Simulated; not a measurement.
## linear Mg chain under tension and compression

Wanted: energy, moment and open channels of the linear Mg chain from 12 % compression to 30 % stretch.

Calculated with an electronic-structure code; DFT PBEsol, plane waves, PAW; relaxation of a chain's period, in the first sound run; inputs show where later runs differ.

**1. The starting structure**

The cell holds 1 atom: 1 Mg. Cell: a = 7.500 Å, b = 7.500 Å, c = 2.623 Å, α = 90.0°, β = 90.0°, γ = 90.0°. Vacuum lies along a and b. The structure's axis is c.

**2. Relaxation of atoms and period**

Band widths follow the bond lengths, so the chain is relaxed first. The atoms and the third cell vector are free; the box across stays fixed as vacuum. Moments are seeded so that a magnetic state can form if it lies lower. A Fermi-Dirac smearing is set since the result may be a metal. The pressure printed is a third of the stress's trace over the whole box, vacuum included; only the stress along the axis is relaxed.

input.yaml

```yaml
crystal:
  lattice:
    - [7.5, 0.0, 0.0]
    - [0.0, 7.5, 0.0]
    - [0.0, 0.0, 2.6226]
  atoms:
    - { symbol: Mg, position: [0.5, 0.5, 0.0], spin: 0.5 }
magnetization:
  spin_polarized: true
kpoints:
  mp_grid: { grid: [1, 1, 31] }
scf:
  occupations: { method: fermi_dirac, width: 0.05 }
hamiltonian:
  xc: pbesol
relax:
  cell: { fix: [a, b, alpha, beta, gamma] }
  max_steps: 60
```

Run with:

```
> dft run input.yaml --threads 4 --pin off --max-ram 8192MiB --backend cpu --events-out ev --progress --plain --runs-dir out
```

Numbers of over 12 decimals in the logs are rounded to 6 here.

Log:

```text
Engine: dft, aarch64-unknown-linux-gnu
Pseudopotentials: kind: paw
Pseudopotential: Mg, paw, valence charge 10, recommended cutoff 420 eV (normal), Mg.paw
Functional definition: PBEsol
  exchange = pbesol_x
  correlation = pbesol_c
Crystal: 1 atoms, lattice volume = 147.521 Å³
Basis set: ecut = 420 eV, 2913 PW (Γ), exchange–correlation on 108×108×36 points (8 copies of the dense FFT grid, shifted against one another)
Bands: 10, of which v1, the nominal top of the filled ones, is band 5 counted from 1 (4 counted from 0)
Symmetry: 16 space group operations
Space group: P4/mmm (ITA 123), of the structure as read, at distance tolerance 5.3e-5 Å
Magnetic group: BNS 123.339 (UNI 999), of the structure as read, at distance tolerance 5.3e-5 Å
k-points: 16 of 31
Non-local potential: Mg, projectors of the file, l = 0: 3, l = 1: 2, l = 2: 1
PAW form: soft (Blöchl's): semilocal exchange-correlation on the pseudo side does not see the compensation charge
PAW frozen core: Mg, regenerated for the run's functional, and the local potential with it (the file was generated under x = pbe(κ = 0.804, μ = 0.219515), c = pbe(β = 0.066725))
PAW one-centre angular grid: Mg, 110 points (default); XC on 64 Gauss nodes
Initial density: superposition of atomic densities (neutral atoms: chi_scale 0, normalization atom)
Starting moments: Σ|m| = 0.5 μB on 1 of 1 site
Initial wavefunctions: pseudopotential atomic-orbital guess
Functional: x = pbesol(κ = 0.804, μ = 0.123457), c = pbesol(β = 0.046)
iter 1 solved again at ethr=3.07e-3 eV; its pass at ethr=3.10e-3 eV (dr2=3.07e-1 eV) is discarded
SCF iter   1: F=—  HF=-1910.407397 eV  |F-HF|=—  |Δ(HF+E_count)|=         —  Δρ=2.06e-2 (↑2.06e-2 ↓1.95e-2)  dr2=3.17e-1  dr2_m=5.05e-1  M=0.100 μB ∫|m|=0.101 μB  β_m=0.30  ethr=3.07e-3  ⟨swp⟩=1.0  Hψ=2846  notcnv=0
preconditioner: auto → none  [insulator: Δε(μ)=0.121 eV  Ē_g=5.996 eV  σ=0.050 eV  W_gap=0.52  n_scr=12 (ndim 8)  ℏωp=4.3 eV  f_vac=0.593  D(μ)=1.41/eV (n_scr^D=8)  ε∞_Penn≈1.5]
SCF iter   2: F=—  HF=-1910.409247 eV  |F-HF|=—  |Δ(HF+E_count)|=   1.85e-3  Δρ=1.44e-2 (↑1.44e-2 ↓1.36e-2)  dr2=9.31e-2  dr2_m=2.53e-1  M=0.106 μB ∫|m|=0.106 μB  β_m=0.30  ethr=3.07e-3  ⟨swp⟩=1.4  Hψ=363  notcnv=0
preconditioner: auto → LDOS  [metal: Δε(μ)=0.148 eV  Ē_g=5.920 eV  σ=0.050 eV  W_gap=0.49  n_scr=12 (ndim 8)  ℏωp=4.3 eV  f_vac=0.608  D(μ)=1.91/eV (n_scr^D=8)]
spin=Collinear: LDOS preconditioning applied to the charge; magnetization (m = ρ↑ − ρ↓) channel mixes plain (no charge-response kernel on spin).
SCF iter   3: F=—  HF=-1910.418416 eV  |F-HF|=—  |Δ(HF+E_count)|=   9.17e-3  Δρ=9.92e-3 (↑9.92e-3 ↓9.43e-3)  dr2=3.83e-3  dr2_m=1.26e-1  M=0.127 μB ∫|m|=0.127 μB  β_m=0.30  ethr=9.31e-4  ⟨swp⟩=2.1  Hψ=513  notcnv=0
SCF iter   4: F=—  HF=-1910.429718 eV  |F-HF|=—  |Δ(HF+E_count)|=   1.13e-2  Δρ=6.92e-3 (↑6.78e-3 ↓6.92e-3)  dr2=5.20e-4  dr2_m=6.34e-2  M=0.125 μB ∫|m|=0.125 μB  β_m=0.30  ethr=3.83e-5  ⟨swp⟩=2.5  Hψ=514  notcnv=0
SCF iter   5: F=—  HF=-1910.435808 eV  |F-HF|=—  |Δ(HF+E_count)|=   6.09e-3  Δρ=4.94e-3 (↑4.75e-3 ↓4.94e-3)  dr2=1.14e-4  dr2_m=3.17e-2  M=0.130 μB ∫|m|=0.130 μB  β_m=0.30  ethr=5.20e-6  ⟨swp⟩=2.8  Hψ=457  notcnv=0
SCF iter   6: F=—  HF=-1910.438961 eV  |F-HF|=—  |Δ(HF+E_count)|=   3.15e-3  Δρ=3.46e-3 (↑3.46e-3 ↓3.40e-3)  dr2=1.22e-5  dr2_m=1.59e-2  M=0.133 μB ∫|m|=0.133 μB  β_m=0.30  ethr=1.14e-6  ⟨swp⟩=2.0  Hψ=536  notcnv=0
Mixer restart at iter 6: flushing history
spin-set hold released at iteration 6 (site moments contracting): the magnetisation degrees of freedom join the quasi-Newton model from the next iteration; the mixer history was flushed
SCF iter   7: F=—  HF=-1910.440538 eV  |F-HF|=—  |Δ(HF+E_count)|=   1.58e-3  Δρ=2.44e-3 (↑2.44e-3 ↓2.41e-3)  dr2=8.29e-6  dr2_m=7.96e-3  M=0.137 μB ∫|m|=0.137 μB  β_m=0.65  ethr=1.22e-7  ⟨swp⟩=2.0  Hψ=500  notcnv=0
SCF iter   8: F=—  HF=-1910.442369 eV  |F-HF|=—  |Δ(HF+E_count)|=   1.83e-3  Δρ=7.07e-5 (↑7.07e-5 ↓6.62e-5)  dr2=1.04e-5  dr2_m=5.78e-6  M=0.152 μB ∫|m|=0.152 μB  β_m=0.82  ethr=8.29e-8  ⟨swp⟩=3.0  Hψ=578  notcnv=0
SCF iter   9: F=—  HF=-1910.442427 eV  |F-HF|=—  |Δ(HF+E_count)|=   5.81e-5  Δρ=4.84e-5 (↑4.34e-5 ↓4.84e-5)  dr2=7.44e-6  dr2_m=2.48e-6  M=0.158 μB ∫|m|=0.158 μB  β_m=0.91  ethr=8.29e-8  ⟨swp⟩=2.0  Hψ=365  notcnv=0
SCF iter  10: F=—  HF=-1910.442470 eV  |F-HF|=—  |Δ(HF+E_count)|=   4.26e-5  Δρ=2.14e-5 (↑9.46e-6 ↓2.14e-5)  dr2=2.12e-6  dr2_m=2.75e-7  M=0.168 μB ∫|m|=0.168 μB  β_m=0.96  ethr=7.44e-8  ⟨swp⟩=2.5  Hψ=385  notcnv=0
SCF iter  11: F=—  HF=-1910.442470 eV  |F-HF|=—  |Δ(HF+E_count)|=   9.71e-9  Δρ=1.25e-5 (↑1.25e-5 ↓7.04e-6)  dr2=2.82e-7  dr2_m=9.52e-8  M=0.171 μB ∫|m|=0.171 μB  β_m=0.98  ethr=2.12e-8  ⟨swp⟩=2.2  Hψ=374  notcnv=0
SCF iter  12: F=—  HF=-1910.442471 eV  |F-HF|=—  |Δ(HF+E_count)|=   1.46e-6  Δρ=2.02e-6 (↑2.02e-6 ↓1.64e-6)  dr2=2.80e-8  dr2_m=9.53e-10  M=0.169 μB ∫|m|=0.169 μB  β_m=0.98  ethr=1.00e-9  ⟨swp⟩=4.7  Hψ=852  notcnv=0
SCF iter  13: F=—  HF=-1910.442471 eV  |F-HF|=—  |Δ(HF+E_count)|=   1.72e-8  Δρ=6.32e-7 (↑5.11e-7 ↓6.32e-7)  dr2=3.95e-9  dr2_m=1.64e-11  M=0.169 μB ∫|m|=0.169 μB  β_m=0.92  ethr=2.80e-10  ⟨swp⟩=3.9  Hψ=811  notcnv=0
SCF iter  14: F=—  HF=-1910.442471 eV  |F-HF|=—  |Δ(HF+E_count)|=  5.78e-10  Δρ=2.60e-7 (↑2.56e-7 ↓2.60e-7)  dr2=1.04e-10  dr2_m=7.72e-11  M=0.169 μB ∫|m|=0.169 μB  β_m=0.96  ethr=3.95e-11  ⟨swp⟩=2.9  Hψ=650  notcnv=0
SCF iter  15: F=—  HF=-1910.442471 eV  |F-HF|=—  |Δ(HF+E_count)|=   1.25e-9  Δρ=1.12e-7 (↑7.37e-8 ↓1.12e-7)  dr2=1.39e-11  dr2_m=1.04e-11  M=0.169 μB ∫|m|=0.169 μB  β_m=0.98  ethr=1.04e-12  ⟨swp⟩=2.5  Hψ=628  notcnv=0
SCF iter  16: F=-1910.442471 eV  HF=-1910.442471 eV  |F-HF|=6.82e-13  |Δ(HF+E_count)|=  1.01e-10  Δρ=8.75e-9 (↑8.75e-9 ↓7.36e-9)  dr2=5.19e-14  dr2_m=7.66e-14  M=0.169 μB ∫|m|=0.169 μB  ethr=1.00e-12  ⟨swp⟩=2.0  Hψ=530  notcnv=0
SCF 1 converged in 16 iterations: F = -1910.442471 eV  dr2 = 5.19e-14
  greatest PAW one-centre occupation: 1.000 electrons in one spin orbital (limit 2), on the Mg atom at site 0 (counted from 0), in its partial waves of l = 0
relax step   1: F+E_penalty+E_count = -1910.44247124 eV  Δ(F+E_penalty+E_count) = +0.000e0 eV  max|allowed force component| = 0.000e0 eV/Å  Δτ_max = 0.0000 Å  P = +1.190 GPa  Ω = 147.521 Å³  fix = [a, b, alpha, beta, gamma]  reactions: a -0.118, b -0.118 GPa  (16 SCF iters, dr2 threshold 1.00e-7 eV, accepted)
Crystal: 1 atoms, lattice volume = 154.561 Å³
Basis set: ecut = 420 eV, 3089 PW (Γ), exchange–correlation on 108×108×36 points (8 copies of the dense FFT grid, shifted against one another)
[...]
SCF 3 converged in 8 iterations: F = -1910.661709 eV  dr2 = 2.83e-11
relax step   3: F+E_penalty+E_count = -1910.66170934 eV  Δ(F+E_penalty+E_count) = -8.333e-2 eV  max|allowed force component| = 0.000e0 eV/Å  Δτ_max = 0.0000 Å  P = +0.302 GPa  Ω = 161.587 Å³  energy of the carried Pulay correction = -1.999e-5 eV  fix = [a, b, alpha, beta, gamma]  reactions: a -0.227, b -0.227 GPa  (8 SCF iters, dr2 threshold 1.00e-7 eV, accepted)
[...]
relax step   4: F+E_penalty+E_count = -1910.70085662 eV  Δ(F+E_penalty+E_count) = -3.915e-2 eV  max|allowed force component| = 0.000e0 eV/Å  Δτ_max = 0.0000 Å  P = -0.033 GPa  Ω = 168.963 Å³  energy of the carried Pulay correction = -2.859e-5 eV  fix = [a, b, alpha, beta, gamma]  reactions: a -0.243, b -0.243 GPa  (8 SCF iters, dr2 threshold 1.00e-7 eV, accepted)
[...]
relax step   5: F+E_penalty+E_count = -1910.70507297 eV  Δ(F+E_penalty+E_count) = -4.216e-3 eV  max|allowed force component| = 0.000e0 eV/Å  Δτ_max = 0.0000 Å  P = -0.136 GPa  Ω = 171.890 Å³  energy of the carried Pulay correction = -3.166e-5 eV  fix = [a, b, alpha, beta, gamma]  reactions: a -0.246, b -0.246 GPa  (7 SCF iters, dr2 threshold 1.00e-7 eV, accepted)
[...]
relax step   6: F+E_penalty+E_count = -1910.70530689 eV  Δ(F+E_penalty+E_count) = -2.339e-4 eV  max|allowed force component| = 0.000e0 eV/Å  Δτ_max = 0.0000 Å  P = -0.164 GPa  Ω = 172.754 Å³  energy of the carried Pulay correction = -3.253e-5 eV  fix = [a, b, alpha, beta, gamma]  reactions: a -0.247, b -0.247 GPa  (6 SCF iters, dr2 threshold 1.76e-8 eV, accepted)
Basis set: ecut = 420 eV, 3379 PW (Γ), exchange–correlation on 108×108×48 points (8 copies of the dense FFT grid, shifted against one another)
Initial wavefunctions: pseudopotential atomic-orbital guess (no wavefunctions were taken with the density)
iter 1 solved again at ethr=4.43e-7 eV; its pass at ethr=3.10e-3 eV (dr2=4.43e-5 eV) is discarded
SCF iter   1: F=—  HF=-1910.706537 eV  |F-HF|=—  |Δ(HF+E_count)|=         —  Δρ=5.57e-5 (↑5.57e-5 ↓5.56e-5)  dr2=3.06e-6  dr2_m=2.88e-12  M=-0.000 μB ∫|m|=0.000 μB  β_m=0.30  ethr=4.43e-7  ⟨swp⟩=2.9  Hψ=3073  notcnv=0
preconditioner: auto → none  [insulator: Δε(μ)=0.518 eV  Ē_g=5.133 eV  σ=0.050 eV  W_gap=0.99  n_scr=12 (ndim 8)  ℏωp=4.0 eV  f_vac=0.615  D(μ)=0.05/eV (n_scr^D=0)  ε∞_Penn≈1.6]
SCF iter   2: F=—  HF=-1910.706721 eV  |F-HF|=—  |Δ(HF+E_count)|=   1.84e-4  Δρ=3.82e-5 (↑3.82e-5 ↓3.82e-5)  dr2=1.20e-6  dr2_m=1.95e-12  M=-0.000 μB ∫|m|=0.000 μB  β_m=0.52  ethr=3.06e-8  ⟨swp⟩=2.9  Hψ=478  notcnv=0
SCF iter   3: F=—  HF=-1910.706987 eV  |F-HF|=—  |Δ(HF+E_count)|=   2.66e-4  Δρ=7.93e-6 (↑7.93e-6 ↓7.93e-6)  dr2=1.08e-7  dr2_m=4.98e-13  M=-0.000 μB ∫|m|=0.000 μB  β_m=0.67  ethr=1.20e-8  ⟨swp⟩=3.0  Hψ=636  notcnv=0
SCF iter   4: F=—  HF=-1910.707019 eV  |F-HF|=—  |Δ(HF+E_count)|=   3.23e-5  Δρ=7.81e-7 (↑7.77e-7 ↓7.81e-7)  dr2=1.70e-9  dr2_m=9.93e-14  M=-0.000 μB ∫|m|=0.000 μB  β_m=0.75  ethr=1.08e-9  ⟨swp⟩=3.0  Hψ=476  notcnv=0
SCF iter   5: F=—  HF=-1910.707020 eV  |F-HF|=—  |Δ(HF+E_count)|=   3.19e-7  Δρ=5.92e-8 (↑5.62e-8 ↓5.92e-8)  dr2=6.48e-11  dr2_m=2.12e-14  M=-0.000 μB ∫|m|=0.000 μB  β_m=0.79  ethr=1.70e-11  ⟨swp⟩=3.0  Hψ=502  notcnv=0
SCF iter   6: F=—  HF=-1910.707037 eV  |F-HF|=—  |Δ(HF+E_count)|=   1.78e-5  Δρ=1.38e-7 (↑1.36e-7 ↓1.38e-7)  dr2=7.08e-10  dr2_m=5.26e-15  M=-0.000 μB ∫|m|=0.000 μB  β_m=0.79  ethr=1.00e-12  ⟨swp⟩=8.5  Hψ=1286  notcnv=0
SCF iter   7: F=—  HF=-1910.707037 eV  |F-HF|=—  |Δ(HF+E_count)|=   1.67e-9  Δρ=1.58e-7 (↑1.56e-7 ↓1.58e-7)  dr2=9.26e-10  dr2_m=6.05e-15  M=-0.000 μB ∫|m|=0.000 μB  β_m=0.58  ethr=1.00e-12  ⟨swp⟩=2.0  Hψ=352  notcnv=0
SCF iter   8: F=—  HF=-1910.707037 eV  |F-HF|=—  |Δ(HF+E_count)|=   8.30e-9  Δρ=5.86e-8 (↑5.85e-8 ↓5.86e-8)  dr2=1.18e-10  dr2_m=9.64e-18  M=0.000 μB ∫|m|=0.000 μB  β_m=0.68  ethr=1.00e-12  ⟨swp⟩=3.9  Hψ=496  notcnv=0
SCF iter   9: F=—  HF=-1910.707037 eV  |F-HF|=—  |Δ(HF+E_count)|=  3.15e-10  Δρ=5.40e-8 (↑5.37e-8 ↓5.40e-8)  dr2=1.06e-10  dr2_m=1.01e-16  M=0.000 μB ∫|m|=0.000 μB  β_m=0.84  ethr=1.00e-12  ⟨swp⟩=2.0  Hψ=352  notcnv=0
SCF iter  10: F=-1910.707037 eV  HF=-1910.707037 eV  |F-HF|=1.68e-11  |Δ(HF+E_count)|=  8.30e-10  Δρ=7.65e-9 (↑7.65e-9 ↓7.59e-9)  dr2=2.10e-12  dr2_m=5.24e-18  M=-0.000 μB ∫|m|=0.000 μB  ethr=1.00e-12  ⟨swp⟩=4.0  Hψ=1168  notcnv=0
the starting moments were not kept: the SCF closed with an absolute magnetisation of 5.5e-9 μB, where they sum to 0.5 μB in size (1 site). That is at most 0.1 of that sum. Measured as dr2_m measures the in/out step, that magnetisation stands 2.8e-18 eV from none, at or under the dr2_threshold of 1.0e-11 eV: it is no larger than a step whose dr2_m would equal this threshold.
SCF 7 converged in 10 iterations: F = -1910.707037 eV  dr2 = 2.10e-12
relax step   7: F+E_penalty+E_count = -1910.70703739 eV  Δ(F+E_penalty+E_count) = -1.731e-3 eV  max|allowed force component| = 0.000e0 eV/Å  Δτ_max = 0.0000 Å  P = -0.145 GPa  Ω = 172.754 Å³  fix = [a, b, alpha, beta, gamma]  reactions: a -0.242, b -0.242 GPa  stress off target by 4.93e-2 GPa on what of the cell is left free  SCF on the basis re-selected at this cell (its energy is not comparable with the rows above)  (10 SCF iters)
basis re-selected at this cell: Δ(F+E_penalty+E_count) = -1.731e-3 eV, ΔP = +0.018 GPa vs the last step (what re-selecting the basis moved, of the pressure what is left beyond the Pulay correction that the steps carried, after the strain that the cell walked since its last selection, with what the two solves' SCF thresholds leave and, on support functions, any second-order correction that the steps lacked; it is no measure of the basis error at this ecutwfc). The dense FFT grid was sized anew with the basis: this SCF ran on 54×54×24 points, the steps before it on 54×54×18, so part of this shift can come from that change (see relax.cell in the input reference). [rest of the remark cut]
SCF converged after 10 iterations
Magnetization: -0.0000 μB (5.0000 up, 5.0000 down)
Absolute magnetization: 0.0000 μB (∫|ρ↑−ρ↓|, with the PAW one-centre terms)
Spin contamination: 0.0000 ħ² per cell (⟨S²⟩ above its minimum at these occupations)
Per-site moments (μB) at R_I (Å): [(-5.5555057205455905e-11, 1.266862)]
Free energy (F): -1910.707037 eV
Harris-Foulkes:  -1910.707037 eV  (|F-HF|=1.68e-11)
Internal energy: -1910.706209 eV  (E = F + TS)
E sigma→0 (E₀):  -1910.706623 eV
Entropy (-TS):   -0.000829 eV (-0.829 meV/atom)
Fermi energy:    -1.092977 eV
--- Per-component energies (eV) ---
  E_band       = -432.975475
  E_kinetic    = 72.960983
  E_local      = -2504.617467  (includes V_loc(G=0)·N_el)
  E_nonlocal   = 97.423051
  E_hartree    = 981.763871
  E_xc         = -25.990539
  E_vxc        = -33.648001  (∫ρ·V_xc dr)
  E_paw        = -282.108684  (= ΣΔE_a)
  E_vpaw       = -28.621725  (= ΣTr[D̂ρ^β])
  E_aug_tail   = -0.000002  (compensation charges beyond the density's cutoff)
  E_ewald      = -250.196284
  E_core_change = 0.058862  (= ΣΔE_core)
  E_smearing   = -0.000829  (= −TS)
  E_closure    = 0.000000  (closes the sum)
  Σ components = -1910.707037   (vs F -1910.707037, Δ=0.00e0)
--- Forces (eV/Å), atoms counted from 1 ---
  atom   1  Mg     0.00000000     0.00000000     0.00000000
  max |Σ_I F_I| component: 1.39e-28 eV/Å
--- Stress (GPa, compression-positive) ---
       -0.242471       0.000000       0.000000
        0.000000      -0.242471       0.000000
        0.000000       0.000000       0.049253
  P = ⅓ Tr σ = -0.1452 GPa (-1.452 kbar)
--- Relaxed structure (6 steps of the walk, 6 accepted, 1 SCFs on fresh bases) ---
  F+E_penalty+E_count = -1910.70703739 eV   max|allowed force component| = 0.000e0 eV/Å   (the final SCF, on the basis selected at the relaxed cell)
  cell:  # Å, volume = 172.7539 Å³
    - [7.5, 0.0, 0.0]
    - [0.0, 7.5, 0.0]
    - [0.0, 0.0, 3.071180]
  atoms:
    - { symbol: Mg, position: [0.5, 0.5, 0.0] }
```

Run time: 6.5 s. Hardware: 4 threads of Arm Neoverse V2, shared host; peak memory 0.38 GiB.

Step by step:

| step | energy less that of the first step (eV) | largest force component (eV/Å) | pressure (GPa) | volume (Å³) |
| --- | --- | --- | --- | --- |
| 1 | 0.0000 | 0.0000 | 1.19 | 147.52 |
| 2 | -0.1359 | 0.0000 | 0.70 | 154.56 |
| 3 | -0.2192 | 0.0000 | 0.30 | 161.59 |
| 4 | -0.2584 | 0.0000 | -0.03 | 168.96 |
| 5 | -0.2626 | 0.0000 | -0.14 | 171.89 |
| 6 | -0.2628 | 0.0000 | -0.16 | 172.75 |
| 7* | -0.2646 | 0.0000 | -0.15 | 172.75 |

Relaxation steps marked * repeat the geometry before them on a plane-wave basis chosen anew for their cell, so energy and pressure can jump there.

| cell as run | before | after | change |
| --- | --- | --- | --- |
| c (Å) | 2.623 | 3.071 | +17.1 % |

The relaxed structure:

```xyz
1
Lattice="7.5000 0.0000 0.0000 0.0000 7.5000 0.0000 0.0000 0.0000 3.0712" Properties=species:S:1:pos:R:3
Mg    3.7500    3.7500    0.0000
```

This step gave:

```
energy at zero smearing    : -1910.7066 eV
cell length along the wire : 3.071 Å
```

The cell's length comes to 3.071 Å with no moment. That is +17 % against the start, more than a small adjustment.

The cell grew by 17.1 % in its periodic edges.

**3. The chain at a fixed length, period over the relaxed period 0.88, k-mesh 1×1×30**

This step: DFT PBEsol, plane waves, PAW; channels and complex bands of a perfect chain.

The period is set to 0.88 times the relaxed one: shorter bonds widen the bands.

The cell differs from the one that the last finished run ended in (c 3.071 → 2.703 Å).

input.yaml, the sections that differ from step 2:

```yaml
crystal:
  lattice:
    - [7.5, 0.0, 0.0]
    - [0.0, 7.5, 0.0]
    - [0.0, 0.0, 2.702638493]
  atoms:
    - { symbol: Mg, position: [0.5, 0.5, 0.0], spin: 0.5 }
kpoints:
  mp_grid: { grid: [1, 1, 30] }
output:
  transmission:
    e_range: [-2, 2]
    de: 0.035
    kmesh: [1, 1]
    reduced_basis: true
    leads: [[0, 0]]
  stress: true
# magnetization, scf, hamiltonian: as in step 2
# relax: removed
```

Log:

```text
[...]
Crystal: 1 atoms, lattice volume = 152.023 Å³
Basis set: ecut = 420 eV, 3017 PW (Γ)
Bands: 10, of which v1, the nominal top of the filled ones, is band 5 counted from 1 (4 counted from 0)
Symmetry: 16 space group operations
[...]
k-points: 16 of 30
[...]
Starting moments: Σ|m| = 0.5 μB on 1 of 1 site
[...]
SCF iter   1: F=—  HF=-1910.505198 eV  |F-HF|=—  |Δ(HF+E_count)|=         —  Δρ=2.02e-2 (↑2.02e-2 ↓1.94e-2)  dr2=3.22e-1  dr2_m=5.07e-1  M=0.048 μB ∫|m|=0.051 μB  β_m=0.30  ethr=3.10e-3  ⟨swp⟩=6.2  Hψ=2285  notcnv=0
[...]
SCF iter  17: F=-1910.535308 eV  HF=-1910.535308 eV  |F-HF|=1.57e-11  |Δ(HF+E_count)|=  3.14e-10  Δρ=4.06e-8 (↑4.06e-8 ↓3.68e-8)  dr2=4.75e-13  dr2_m=2.02e-12  M=0.114 μB ∫|m|=0.114 μB  ethr=1.00e-12  ⟨swp⟩=2.8  Hψ=659  notcnv=0
SCF 1 converged in 17 iterations: F = -1910.535308 eV  dr2 = 4.75e-13
[...]
transmission: 8 of 48 steps passed
transmission: 12 of 48 steps passed
[...]
transmission: 48 of 48 steps passed
SCF converged after 17 iterations
Magnetization: 0.1137 μB (5.0569 up, 4.9431 down)
Absolute magnetization: 0.1137 μB (∫|ρ↑−ρ↓|, with the PAW one-centre terms)
[...]
Per-site moments (μB) at R_I (Å): [(0.018850, 1.114838)]
Free energy (F): -1910.535308 eV
[...]
Internal energy: -1910.519603 eV  (E = F + TS)
E sigma→0 (E₀):  -1910.527456 eV
Entropy (-TS):   -0.015705 eV (-15.705 meV/atom)
Fermi energy:    -1.033670 eV
[...]
--- Stress (GPa, compression-positive) ---
       -0.158323       0.000000       0.000000
        0.000000      -0.158323       0.000000
        0.000000       0.000000       2.910171
  P = ⅓ Tr σ = 0.8645 GPa (8.645 kbar)
--- Band table (eV; the first three rows and the last of 32) ---
[...]
--- Transmission ---
  basis      : 497 plane waves across, 4 finite elements along
  points     : 1, standing for a mesh of 1 x 1
  filling    : by the input's occupations and mesh, since the crystals that have channels conduct as metals do. If one of these is a semiconductor, that mesh has misplaced its level
  energies   : 115 from -2.000000 to 1.990000 eV about the Fermi level, 0.035000 eV apart; the leads are filled to 0.000000 eV, and channels, transmission and decay are at -0.005000 eV
  crystal 0  : Mg1, at the sites [0, 0], period 2.7026 Å: whole cells are its period
    offset         : up to 0.0000 Å between an atom of the period and one for which it stands
    filled         : 22.8 meV under the level at which it is neutral
    channels       : 1.000000e0 up, 1.000000e0 down
    conductance    : 1.8965e14 S/m² at 300 K; may be off by some 0.1 % by where its bands' edges are placed, 15.0 % from the distance to neutral
```

Wall time 15 s (4 threads); peak memory 0.41 GiB; 49 s of CPU time.

The column dr2 measures how far the density is from self-consistency, as an energy; F and HF (Harris–Foulkes) agree once it is small.

This step gave:

```
energy at zero smearing                                   : -1910.5275 eV
total moment                                              : 0.1137 μB
absolute moment                                           : 0.1137 μB
channels at the energy nearest the Fermi level, spin up   : 1
channels at the energy nearest the Fermi level, spin down : 1
conductance of the lead as this run defines it            : 1.377 G₀
band gap                                                  : 0 eV
```

The open channels of the lead by energy, zero at the Fermi level:

| energy (eV) | spin up | spin down |
| --- | --- | --- |
| -2.000 | 1 | 1 |
| -1.895 | 1 | 1 |
| -1.790 | 1 | 1 |
| -1.685 | 1 | 1 |
| -1.615 | 1 | 1 |
| -1.510 | 1 | 1 |
| -1.405 | 1 | 1 |
| -1.300 | 1 | 1 |
| -1.195 | 1 | 1 |
| -1.090 | 1 | 1 |
| -0.985 | 1 | 1 |
| -0.915 | 1 | 1 |
| -0.810 | 1 | 1 |
| -0.705 | 1 | 1 |
| -0.600 | 1 | 1 |
| -0.495 | 1 | 1 |
| -0.390 | 1 | 1 |
| -0.285 | 1 | 1 |
| -0.215 | 1 | 1 |
| -0.110 | 1 | 1 |
| -0.005 | 1 | 1 |
| 0.100 | 2 | 1 |
| 0.205 | 2 | 3 |
| 0.310 | 2 | 2 |
| 0.415 | 2 | 2 |
| 0.485 | 2 | 2 |
| 0.590 | 2 | 2 |
| 0.695 | 2 | 2 |
| 0.800 | 2 | 2 |
| 0.905 | 2 | 2 |
| 1.010 | 2 | 2 |
| 1.115 | 2 | 2 |
| 1.185 | 2 | 2 |
| 1.290 | 2 | 2 |
| 1.395 | 2 | 2 |
| 1.500 | 2 | 2 |
| 1.605 | 2 | 2 |
| 1.710 | 3 | 2 |
| 1.815 | 4 | 4 |
| 1.885 | 4 | 4 |

At the computed energy nearest the Fermi level there are 1 spin-up and 1 spin-down channels, and the thermal average gives 1.38 G₀.

(Part 1 of 2 ends here.)

[Logs are printed without paths, hosts, clocks, repeated set-up lines and the standing remarks that a program may print on its own settings, such as how far it seeks lower states.]

[Hosts, paths, dates, database ids (printed as entryN), source tags and the programs' standing remarks are cut or masked in the printed files.]
